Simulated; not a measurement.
**Na on Cr(100): change of the work function**

Aim: the work function of Cr(100) at several coverages of Na (hollow site), and the dipole that each adsorbate carries.

Main program and level: unnamed code; plane-wave DFT, PBE, built-in PAW, in the first sound run; inputs show where later runs differ.

**1. Set-up**

The cell holds 5 atoms: 5 Cr. Cell: a = 2.880 Å, b = 2.880 Å, c = 23.760 Å, α = 90.0°, β = 90.0°, γ = 90.0°. Vacuum lies along c.

**2. The clean slab**

The bare slab comes first, as the zero from which every change is counted. The two lowest layers are held at bulk places and the upper ones relax. The dipole correction removes the false field that a one-sided slab makes across the periodic vacuum, so each face gets a flat vacuum level of its own.

File input.yaml:

```yaml
crystal:
  lattice:
    - [2.88, 0.0, 0.0]
    - [0.0, 2.88, 0.0]
    - [0.0, 0.0, 23.76]
  atoms:
    - { symbol: Cr, position: [0.0, 0.0, 0.3787878788], spin: 2.0 }
    - { symbol: Cr, position: [0.5, 0.5, 0.4393939394], spin: -2.0 }
    - { symbol: Cr, position: [0.0, 0.0, 0.5], spin: 2.0 }
    - { symbol: Cr, position: [0.5, 0.5, 0.5606060606], spin: -2.0 }
    - { symbol: Cr, position: [0.0, 0.0, 0.6212121212], spin: 2.0 }
magnetization:
  spin_polarized: true
kpoints:
  mp_grid: { grid: [10, 10, 1] }
hamiltonian:
  xc: pbe
scf:
  occupations: { method: fermi_dirac, width: 0.1 }
  convergence: { dr2_threshold: 1.0e-08 }
efield:
  axis: 3
  dipole_correction: true
  ramp_position: 0.97
  ramp_width: 0.06
relax:
  f_tol: 0.02
  max_steps: 60
  constraints: [{ sites: [0, 1] }]
output:
  write_potential: true
  write_density: true
  volumetric_format: npy
```

Command:

```bash
$ dft run input.yaml --threads 4 --pin off --max-ram 12288MiB --backend cpu --events-out ev --progress --plain --runs-dir out
```

Numbers of over 12 decimals in the logs are rounded to 6 here.

The program printed:

```text
Engine: dft, aarch64-unknown-linux-gnu
Pseudopotentials: kind: paw
Pseudopotential: Cr, paw, valence charge 14, recommended cutoff 420 eV (normal), Cr.paw
Functional definition: PBE
  parameter kappa = 0.804
  parameter beta = 0.066725
  exchange = pbe_x(kappa = kappa, mu = beta*pi^2/3)
  correlation = pbe_c(beta = beta)
Crystal: 5 atoms, lattice volume = 197.075 Å³
Basis set: ecut = 420 eV, 3843 PW (Γ), exchange–correlation on 40×40×320 points (8 copies of the dense FFT grid, shifted against one another)
Bands: 48, of which v1, the nominal top of the filled ones, is band 35 counted from 1 (34 counted from 0)
Symmetry: 8 space group operations
k-points: 21 of 100
Non-local potential: Cr, projectors of the file, l = 0: 3, l = 1: 2, l = 2: 3, l = 3: 1
PAW form: soft (Blöchl's): semilocal exchange-correlation on the pseudo side does not see the compensation charge
PAW one-centre angular grid: Cr, 590 points (default); XC on 64 Gauss nodes
Initial density: superposition of atomic densities (neutral atoms: chi_scale 0, normalization atom)
Starting moments: Σ|m| = 10 μB on 5 of 5 sites
Initial wavefunctions: pseudopotential atomic-orbital guess
Functional: x = pbe(κ = 0.804, μ = 0.219515), c = pbe(β = 0.066725)
SCF iter   1: F=—  HF=-16894.794884 eV  |F-HF|=—  |Δ(HF+E_count)|=         —  Δρ=6.11e-2 (↑5.53e-2 ↓6.11e-2)  dr2=3.33e1  dr2_m=4.80e-1  M=2.518 μB ∫|m|=7.868 μB  β_m=1.00  ethr=3.10e-3  p=0.000 e·Å  D=1.06e-13 V/Å  ΔV_dip=-0.00 eV  dr2_dipole=1.98e-8  V_vac-E_F(+/−)=6.15/6.15 eV  ⟨swp⟩=10.0  Hψ=9649  notcnv=0
Mixer restart at iter 1: flushing history
efield: sawtooth ramp at fractional position 0.9700 (set: `efield.ramp_position`, or a place that a band, a saddle search or an elastic batch's reference lends), width 0.0600; the density the first Hamiltonian is built on has a dipole p = 0.000 e·Å; the dipole correction subtracts the counter field D = 1.06e-13 V/Å, which shifts the + side's vacuum level by -0.00 eV against the − side's; the planar-averaged density in the ramp window peaks in size at 2.0e-6 e/Å³
preconditioner: auto → LDOS  [metal: Δε(μ)=0.010 eV  Ē_g=4.706 eV  σ=0.100 eV  W_gap=0.02  n_scr=36 (ndim 8)  ℏωp=14.5 eV  f_vac=0.603  D(μ)=3.80/eV (n_scr^D=14)]
spin=Collinear: LDOS preconditioning applied to the charge; magnetization (m = ρ↑ − ρ↓) channel mixes plain (no charge-response kernel on spin).
SCF iter   2: F=—  HF=-16885.953145 eV  |F-HF|=—  |Δ(HF+E_count)|=    8.84e0  Δρ=2.42e-2 (↑1.67e-2 ↓2.42e-2)  dr2=5.19e0  dr2_m=1.71e-1  M=2.795 μB ∫|m|=8.579 μB  β_m=0.35  ethr=3.10e-3  p=0.000 e·Å  D=1.38e-5 V/Å  ΔV_dip=-0.00 eV  dr2_dipole=1.64e-7  V_vac-E_F(+/−)=5.15/5.15 eV  ⟨swp⟩=3.2  Hψ=5263  notcnv=0
density mixer auto → msr1: a metal under ldos (density of states about μ 2.49 of a free-electron gas's, 36 screened modes)
SCF iter   3: F=—  HF=-16885.136835 eV  |F-HF|=—  |Δ(HF+E_count)|=   8.16e-1  Δρ=1.57e-2 (↑1.24e-2 ↓1.57e-2)  dr2=4.85e-1  dr2_m=2.50e-1  M=3.002 μB ∫|m|=8.866 μB  β_m=0.60  ethr=3.10e-3  p=0.000 e·Å  D=1.30e-5 V/Å  ΔV_dip=-0.00 eV  dr2_dipole=9.56e-8  V_vac-E_F(+/−)=4.47/4.47 eV  ⟨swp⟩=2.3  Hψ=3448  notcnv=0
SCF iter   4: F=—  HF=-16885.306260 eV  |F-HF|=—  |Δ(HF+E_count)|=   1.69e-1  Δρ=6.58e-3 (↑6.58e-3 ↓6.58e-3)  dr2=1.60e-2  dr2_m=7.43e-2  M=3.350 μB ∫|m|=9.163 μB  β_m=0.80  ethr=6.93e-4  p=0.000 e·Å  D=6.87e-6 V/Å  ΔV_dip=-0.00 eV  dr2_dipole=1.26e-9  V_vac-E_F(+/−)=3.99/3.99 eV  ⟨swp⟩=3.2  Hψ=3500  notcnv=0
SCF iter   5: F=—  HF=-16885.615225 eV  |F-HF|=—  |Δ(HF+E_count)|=         —  Δρ=1.84e-2 (↑1.84e-2 ↓1.35e-2)  dr2=9.77e-2  dr2_m=4.46e-1  M=4.006 μB ∫|m|=10.555 μB  β_m=0.80  ethr=2.28e-5  p=-0.000 e·Å  D=-1.24e-6 V/Å  ΔV_dip=0.00 eV  dr2_dipole=5.55e-9  V_vac-E_F(+/−)=3.84/3.84 eV  ⟨swp⟩=3.0  Hψ=4743  notcnv=0
SCF iter   6: F=—  HF=-16885.536674 eV  |F-HF|=—  |Δ(HF+E_count)|=   7.86e-2  Δρ=5.91e-3 (↑4.39e-3 ↓5.91e-3)  dr2=7.20e-2  dr2_m=3.26e-2  M=4.129 μB ∫|m|=11.015 μB  β_m=0.79  ethr=2.28e-5  p=-0.000 e·Å  D=-9.67e-6 V/Å  ΔV_dip=0.00 eV  dr2_dipole=2.79e-9  V_vac-E_F(+/−)=3.61/3.61 eV  ⟨swp⟩=2.9  Hψ=4537  notcnv=0
SCF iter   7: F=—  HF=-16885.522843 eV  |F-HF|=—  |Δ(HF+E_count)|=   1.38e-2  Δρ=1.44e-3 (↑1.44e-3 ↓8.53e-4)  dr2=4.39e-3  dr2_m=1.66e-3  M=4.055 μB ∫|m|=10.786 μB  β_m=0.79  ethr=2.28e-5  p=-0.000 e·Å  D=-2.96e-6 V/Å  ΔV_dip=0.00 eV  dr2_dipole=9.19e-10  V_vac-E_F(+/−)=3.72/3.72 eV  ⟨swp⟩=2.2  Hψ=4160  notcnv=0  defer=1
SCF iter   8: F=—  HF=-16885.523239 eV  |F-HF|=—  |Δ(HF+E_count)|=   3.96e-4  Δρ=6.69e-4 (↑4.89e-4 ↓6.69e-4)  dr2=7.21e-4  dr2_m=4.47e-4  M=4.055 μB ∫|m|=10.760 μB  β_m=0.81  ethr=6.27e-6  p=-0.000 e·Å  D=-2.35e-6 V/Å  ΔV_dip=0.00 eV  dr2_dipole=1.60e-10  V_vac-E_F(+/−)=3.72/3.72 eV  ⟨swp⟩=2.6  Hψ=3635  notcnv=0  defer=1
SCF iter   9: F=—  HF=-16885.523259 eV  |F-HF|=—  |Δ(HF+E_count)|=   1.99e-5  Δρ=3.58e-4 (↑3.58e-4 ↓1.90e-4)  dr2=1.91e-4  dr2_m=1.04e-4  M=4.059 μB ∫|m|=10.779 μB  β_m=0.80  ethr=1.03e-6  p=-0.000 e·Å  D=-8.34e-7 V/Å  ΔV_dip=0.00 eV  dr2_dipole=1.62e-19  V_vac-E_F(+/−)=3.71/3.71 eV  ⟨swp⟩=2.7  Hψ=3426  notcnv=0  defer=1
SCF iter  10: F=—  HF=-16885.523253 eV  |F-HF|=—  |Δ(HF+E_count)|=   5.89e-6  Δρ=9.26e-5 (↑9.25e-5 ↓9.26e-5)  dr2=1.84e-5  dr2_m=1.08e-5  M=4.063 μB ∫|m|=10.792 μB  β_m=0.69  ethr=2.72e-7  p=-0.000 e·Å  D=-4.15e-7 V/Å  ΔV_dip=0.00 eV  dr2_dipole=6.49e-13  V_vac-E_F(+/−)=3.70/3.70 eV  ⟨swp⟩=2.2  Hψ=3455  notcnv=0  defer=1
SCF iter  11: F=—  HF=-16885.523248 eV  |F-HF|=—  |Δ(HF+E_count)|=   4.76e-6  Δρ=4.53e-5 (↑4.08e-5 ↓4.53e-5)  dr2=1.77e-6  dr2_m=2.86e-6  M=4.063 μB ∫|m|=10.793 μB  β_m=0.75  ethr=2.63e-8  p=-0.000 e·Å  D=-2.61e-7 V/Å  ΔV_dip=0.00 eV  dr2_dipole=1.56e-11  V_vac-E_F(+/−)=3.70/3.70 eV  ⟨swp⟩=3.6  Hψ=4243  notcnv=0  defer=1
SCF iter  12: F=—  HF=-16885.523248 eV  |F-HF|=—  |Δ(HF+E_count)|=   3.51e-7  Δρ=1.09e-5 (↑8.41e-6 ↓1.09e-5)  dr2=1.22e-7  dr2_m=1.48e-7  M=4.063 μB ∫|m|=10.793 μB  β_m=0.87  ethr=2.52e-9  p=-0.000 e·Å  D=-1.60e-7 V/Å  ΔV_dip=0.00 eV  dr2_dipole=1.45e-12  V_vac-E_F(+/−)=3.70/3.70 eV  ⟨swp⟩=3.1  Hψ=4171  notcnv=0  defer=1
SCF iter  13: F=—  HF=-16885.523249 eV  |F-HF|=—  |Δ(HF+E_count)|=   1.67e-7  Δρ=4.05e-6 (↑4.05e-6 ↓2.81e-6)  dr2=2.27e-8  dr2_m=1.51e-8  M=4.063 μB ∫|m|=10.794 μB  β_m=0.82  ethr=1.74e-10  p=-0.000 e·Å  D=-4.26e-8 V/Å  ΔV_dip=0.00 eV  dr2_dipole=6.27e-12  V_vac-E_F(+/−)=3.70/3.70 eV  ⟨swp⟩=3.6  Hψ=4141  notcnv=0  defer=1
[...]
efield: sawtooth ramp at fractional position 0.9700 (set: `efield.ramp_position`, or a place that a band, a saddle search or an elastic batch's reference lends), width 0.0600; the density the first Hamiltonian is built on has a dipole p = -0.000 e·Å; the dipole correction subtracts the counter field D = -2.42e-4 V/Å, which shifts the + side's vacuum level by +0.01 eV against the − side's; the planar-averaged density in the ramp window peaks in size at 4.9e-6 e/Å³
preconditioner: auto → LDOS  [metal: Δε(μ)=0.036 eV  Ē_g=3.870 eV  σ=0.100 eV  W_gap=0.09  n_scr=12 (ndim 8)  ℏωp=14.5 eV  f_vac=0.615  D(μ)=3.53/eV (n_scr^D=12)]
spin=Collinear: LDOS preconditioning applied to the charge; magnetization (m = ρ↑ − ρ↓) channel mixes plain (no charge-response kernel on spin).
SCF iter   2: F=—  HF=-16885.546022 eV  |F-HF|=—  |Δ(HF+E_count)|=   6.02e-5  Δρ=2.93e-4 (↑2.93e-4 ↓2.70e-4)  dr2=5.06e-4  dr2_m=6.55e-5  M=3.990 μB ∫|m|=10.476 μB  β_m=0.41  ethr=1.21e-6  p=-0.000 e·Å  D=-2.45e-4 V/Å  ΔV_dip=0.01 eV  dr2_dipole=1.15e-4  V_vac-E_F(+/−)=3.70/3.70 eV  ⟨swp⟩=2.0  Hψ=2842  notcnv=0  defer=1
density mixer auto → msr1: a metal under ldos (density of states about μ 2.11 of a free-electron gas's, 36 screened modes)
SCF iter   3: F=—  HF=-16885.545898 eV  |F-HF|=—  |Δ(HF+E_count)|=   1.23e-4  Δρ=1.70e-4 (↑1.57e-4 ↓1.70e-4)  dr2=9.82e-5  dr2_m=3.66e-5  M=3.990 μB ∫|m|=10.480 μB  β_m=0.59  ethr=7.23e-7  p=-0.000 e·Å  D=-3.02e-4 V/Å  ΔV_dip=0.01 eV  dr2_dipole=2.89e-5  V_vac-E_F(+/−)=3.70/3.69 eV  ⟨swp⟩=1.9  Hψ=2296  notcnv=0  defer=1
SCF iter   4: F=—  HF=-16885.545955 eV  |F-HF|=—  |Δ(HF+E_count)|=   5.69e-5  Δρ=6.88e-5 (↑6.88e-5 ↓6.01e-5)  dr2=1.16e-5  dr2_m=5.51e-6  M=3.988 μB ∫|m|=10.469 μB  β_m=0.67  ethr=1.40e-7  p=-0.000 e·Å  D=-2.94e-4 V/Å  ΔV_dip=0.01 eV  dr2_dipole=2.72e-6  V_vac-E_F(+/−)=3.70/3.69 eV  ⟨swp⟩=2.0  Hψ=2685  notcnv=0  defer=1
SCF iter   5: F=—  HF=-16885.545960 eV  |F-HF|=—  |Δ(HF+E_count)|=   5.23e-6  Δρ=5.20e-5 (↑4.68e-5 ↓5.20e-5)  dr2=5.97e-6  dr2_m=3.02e-6  M=3.988 μB ∫|m|=10.463 μB  β_m=0.62  ethr=1.66e-8  p=-0.000 e·Å  D=-2.81e-4 V/Å  ΔV_dip=0.01 eV  dr2_dipole=5.50e-8  V_vac-E_F(+/−)=3.70/3.69 eV  ⟨swp⟩=3.2  Hψ=4058  notcnv=0  defer=1
SCF iter   6: F=—  HF=-16885.545962 eV  |F-HF|=—  |Δ(HF+E_count)|=   1.30e-6  Δρ=7.02e-6 (↑7.02e-6 ↓5.11e-6)  dr2=2.69e-7  dr2_m=4.10e-8  M=3.988 μB ∫|m|=10.463 μB  β_m=0.67  ethr=8.53e-9  p=-0.000 e·Å  D=-2.56e-4 V/Å  ΔV_dip=0.01 eV  dr2_dipole=2.57e-8  V_vac-E_F(+/−)=3.70/3.69 eV  ⟨swp⟩=2.5  Hψ=3424  notcnv=0  defer=1
SCF iter   7: F=—  HF=-16885.545962 eV  |F-HF|=—  |Δ(HF+E_count)|=   2.87e-7  Δρ=5.44e-6 (↑5.44e-6 ↓4.27e-6)  dr2=1.18e-7  dr2_m=2.65e-8  M=3.987 μB ∫|m|=10.463 μB  β_m=0.58  ethr=3.85e-10  p=-0.000 e·Å  D=-2.42e-4 V/Å  ΔV_dip=0.01 eV  dr2_dipole=1.69e-8  V_vac-E_F(+/−)=3.70/3.69 eV  ⟨swp⟩=3.2  Hψ=4164  notcnv=0  defer=1
SCF iter   8: F=—  HF=-16885.545962 eV  |F-HF|=—  |Δ(HF+E_count)|=  6.55e-10  Δρ=1.84e-6 (↑1.78e-6 ↓1.84e-6)  dr2=1.86e-8  dr2_m=4.66e-9  M=3.987 μB ∫|m|=10.463 μB  β_m=0.75  ethr=1.68e-10  p=-0.000 e·Å  D=-2.39e-4 V/Å  ΔV_dip=0.01 eV  dr2_dipole=5.27e-9  V_vac-E_F(+/−)=3.70/3.69 eV  ⟨swp⟩=2.7  Hψ=3126  notcnv=0  defer=1
SCF iter   9: F=—  HF=-16885.545962 eV  |F-HF|=—  |Δ(HF+E_count)|=   2.01e-8  Δρ=7.31e-7 (↑7.31e-7 ↓6.10e-7)  dr2=2.84e-9  dr2_m=6.04e-10  M=3.987 μB ∫|m|=10.462 μB  β_m=0.76  ethr=2.65e-11  p=-0.000 e·Å  D=-2.33e-4 V/Å  ΔV_dip=0.01 eV  dr2_dipole=1.43e-11  V_vac-E_F(+/−)=3.70/3.69 eV  ⟨swp⟩=2.7  Hψ=3533  notcnv=0  defer=1
SCF iter  10: F=-16885.545962 eV  HF=-16885.545962 eV  |F-HF|=2.32e-9  |Δ(HF+E_count)|=   3.65e-9  Δρ=5.61e-7 (↑5.61e-7 ↓3.99e-7)  dr2=2.35e-9  dr2_m=8.85e-11  M=3.987 μB ∫|m|=10.462 μB  ethr=4.06e-12  p=-0.000 e·Å  D=-2.31e-4 V/Å  ΔV_dip=0.01 eV  dr2_dipole=2.49e-10  V_vac-E_F(+/−)=3.70/3.69 eV  ⟨swp⟩=5.2  Hψ=10973  notcnv=0
SCF 4 converged in 10 iterations: F = -16885.545962 eV  dr2 = 2.35e-9
relax step   4: F+E_penalty+E_count = -16885.54596194 eV  Δ(F+E_penalty+E_count) = -2.388e-5 eV  max|allowed force component| = 1.565e-2 eV/Å  Δτ_max = 0.0098 Å  (10 SCF iters, accepted)
NSCF: frozen V_eff on 21 k-points
the band table was solved once a step of the walk had ended and its energy, with any forces and stress, was formed, with the checks that follow a solve (8672 applications of the Hamiltonian). They found nothing against the state; the energy, forces and stress were not computed again (output.eigenvalues in the input reference)
WARN: The output density's exchange-correlation potential varies sharply where the density is thin. Do not read a vacuum level from v_tot or v_xc, or from such a field of the output density. On a cell that repeats whose density bears no net charge and no dipole along the vacuum's axis use v_es (v_loc + v_h of the components); under efield.dipole_correction with no amplitude use v_es + v_field, which holds any externa [...]
SCF converged after 10 iterations
Magnetization: 3.9875 μB (36.9937 up, 33.0063 down)
Absolute magnetization: 10.4625 μB (∫|ρ↑−ρ↓|, with the PAW one-centre terms)
Spin contamination: 1.7665 ħ² per cell (⟨S²⟩ above its minimum at these occupations)
Per-site moments (μB) at R_I (Å): [(2.595090, 1.028838), (-1.525911, 1.027311), (1.284384, 1.027311), (-1.434136, 1.006619), (2.380921, 1.006619)]
Free energy (F): -16885.545962 eV
Harris-Foulkes:  -16885.545962 eV  (|F-HF|=2.32e-9)
Internal energy: -16885.426695 eV  (E = F + TS)
E sigma→0 (E₀):  -16885.486329 eV
Entropy (-TS):   -0.119266 eV (-23.853 meV/atom)
Fermi energy:    3.234642 eV
Dipole field:    D = -0.000252 V/Å  (p = -0.000274 e·Å, saw-weighted, corrected)
Work function:   Φ+ = 3.6970 eV   Φ− = 3.6910 eV
Levels:          The Fermi level and band energies are counted from a zero that moves with the ramp; work functions are not
--- Per-component energies (eV) ---
  E_band       = -1833.795801
  E_kinetic    = 1711.583399
  E_local      = -110299.446612  (includes V_loc(G=0)·N_el)
  E_nonlocal   = 404.573000
  E_hartree    = 54222.511869
  E_xc         = -694.875455
  E_vxc        = -885.953768  (∫ρ·V_xc dr)
  E_paw        = -5983.212679  (= ΣΔE_a)
  E_vpaw       = -1209.577771  (= ΣTr[D̂ρ^β])
  E_aug_tail   = 0.001857  (compensation charges beyond the density's cutoff)
  E_efield     = 0.000000  (sawtooth field / dipole correction)
  E_vefield    = -0.000117  (∫n·V_field dr)
  E_ewald      = 43753.437925
  E_smearing   = -0.119266  (= −TS)
  E_closure    = -0.000000  (closes the sum)
  Σ components = -16885.545962   (vs F -16885.545962, Δ=0.00e0)
--- Forces (eV/Å), atoms counted from 1 ---
  atom   1  Cr     0.00000000    -0.00000000     0.42388960
  atom   2  Cr    -0.00000000     0.00000000    -0.40845602
  atom   3  Cr     0.00000000     0.00000000     0.00799903
  atom   4  Cr    -0.00000000    -0.00000000    -0.01565247
  atom   5  Cr    -0.00000000     0.00000000    -0.00774776
  max |Σ_I F_I| component: 3.24e-5 eV/Å
--- Band table (eV; the first three rows and the last of 42) ---
  k-point 0 ↑: bands = [... 31 lower, 2.3117, 2.3389, 2.3389, 2.3622, 2.3622, 2.5299, 2.8701, 3.2062, ... 9 higher]
  k-point 1 ↑: bands = [... 31 lower, 2.1608, 2.3056, 2.3634, 2.5921, 2.6020, 2.7398, 2.9444, 3.0241, ... 9 higher]
  k-point 2 ↑: bands = [... 31 lower, 1.8912, 2.2487, 2.3215, 2.3983, 2.7837, 2.9648, 2.9778, 3.2320, ... 9 higher]
  k-point 20 ↓: bands = [... 31 lower, 3.1139, 3.1139, 4.2078, 4.2353, 4.4458, 4.4934, 4.7824, 5.3131, ... 9 higher]
--- Relaxed structure (4 steps of the walk, 4 accepted, 0 SCFs on fresh bases) ---
  F+E_penalty+E_count = -16885.54596194 eV   max|allowed force component| = 1.565e-2 eV/Å
  atoms:
    - { symbol: Cr, position: [0.0, 0.0, 0.378788] }
    - { symbol: Cr, position: [0.500000, 0.500000, 0.439394] }
    - { symbol: Cr, position: [-4.331452438571812e-19, 0, 0.499730] }
    - { symbol: Cr, position: [0.500000, 0.500000, 0.562053] }
    - { symbol: Cr, position: [-4.12029080613508e-18, 0, 0.618642] }
```

The job ended after 57 s (4 threads of Arm Neoverse V1, shared host; peak memory 0.7 GiB).

Step by step:

| step | energy less that of the first step (eV) | largest force component (eV/Å) |
| --- | --- | --- |
| 1 | 0.0000 | 0.5129 |
| 2 | -0.0151 | 0.3112 |
| 3 | -0.0227 | 0.0241 |
| 4 | -0.0227 | 0.0157 |

Forces are held to the 8 operations that the run works with; a distortion that breaks them can't arise in this run.

The atoms that moved most (Å):

| atom | dx | dy | dz | length |
| --- | --- | --- | --- | --- |
| Cr5 | 0.000 | 0.000 | -0.061 | 0.061 |
| Cr4 | 0.000 | 0.000 | 0.034 | 0.034 |
| Cr3 | 0.000 | 0.000 | -0.006 | 0.006 |

The relaxed structure:

```xyz
5
Lattice="2.8800 0.0000 0.0000 0.0000 2.8800 0.0000 0.0000 0.0000 23.7600" Properties=species:S:1:pos:R:3
Cr    0.0000    0.0000    9.0000
Cr    1.4400    1.4400   10.4400
Cr    0.0000    0.0000   11.8736
Cr    1.4400    1.4400   13.3544
Cr    0.0000    0.0000   14.6989
```

Numbers from this step:

```
energy at zero smearing   : -16885.4863 eV
total moment              : 3.987 μB
site moments              : 2.595, -1.526, 1.284, -1.434, 2.381 μB
work function, upper face : 3.697 eV
dipole along the normal   : -2.74e-4 e·Å
```

Running mean over 1.44 Å of the planar mean; the ramp of the sawtooth is left out. Table of electron's electrostatic potential energy less the Fermi level by z:

| z (Å) | electron's electrostatic potential energy less the Fermi level (eV) |
| --- | --- |
| 3.0 | 3.69 |
| 3.5 | 3.69 |
| 4.0 | 3.69 |
| 4.5 | 3.69 |
| 5.0 | 3.68 |
| 5.5 | 3.67 |
| 6.0 | 3.62 |
| 6.5 | 3.49 |
| 7.0 | 3.11 |
| 7.5 | 1.93 |
| 8.0 | -1.38 |
| 8.5 | -5.88 |
| 9.0 | -8.94 |
| 9.5 | -9.69 |
| 10.0 | -9.83 |
| 10.5 | -9.90 |
| 11.0 | -9.93 |
| 11.5 | -9.86 |
| 12.0 | -9.66 |
| 12.5 | -9.52 |
| 13.0 | -9.70 |
| 13.5 | -10.4 |
| 14.0 | -10.6 |
| 14.5 | -10.0 |
| 15.0 | -7.53 |
| 15.5 | -3.15 |
| 16.0 | 0.946 |
| 16.5 | 2.82 |
| 17.0 | 3.40 |
| 17.5 | 3.60 |
| 18.0 | 3.66 |
| 18.5 | 3.69 |
| 19.0 | 3.69 |
| 19.5 | 3.70 |
| 20.0 | 3.70 |
| 20.5 | 3.70 |

Site moment by atom:

| atom | site moment (μB) |
| --- | --- |
| Cr1 | 2.60 |
| Cr2 | -1.53 |
| Cr3 | 1.28 |
| Cr4 | -1.43 |
| Cr5 | 2.38 |

The relaxation took 4 steps and lowered the energy by 0.023 eV; the largest force on the free atoms ends at 0.016 eV/Å.

The work function of the upper face is 3.70 eV.

(Continued in part 2 of 6.)

[Logs are printed without paths, hosts, clocks, repeated set-up lines and the standing remarks that a program may print on its own settings, such as how far it seeks lower states.]

[Hosts, paths, dates, database ids (printed as entryN), source tags and the programs' standing remarks are cut or masked in the printed files.]

[Maps of the electrostatic potential energy from the program leave out the sawtooth potential of an applied field or a dipole correction, so their vacuum need not be flat; planar profiles and work functions include it.]
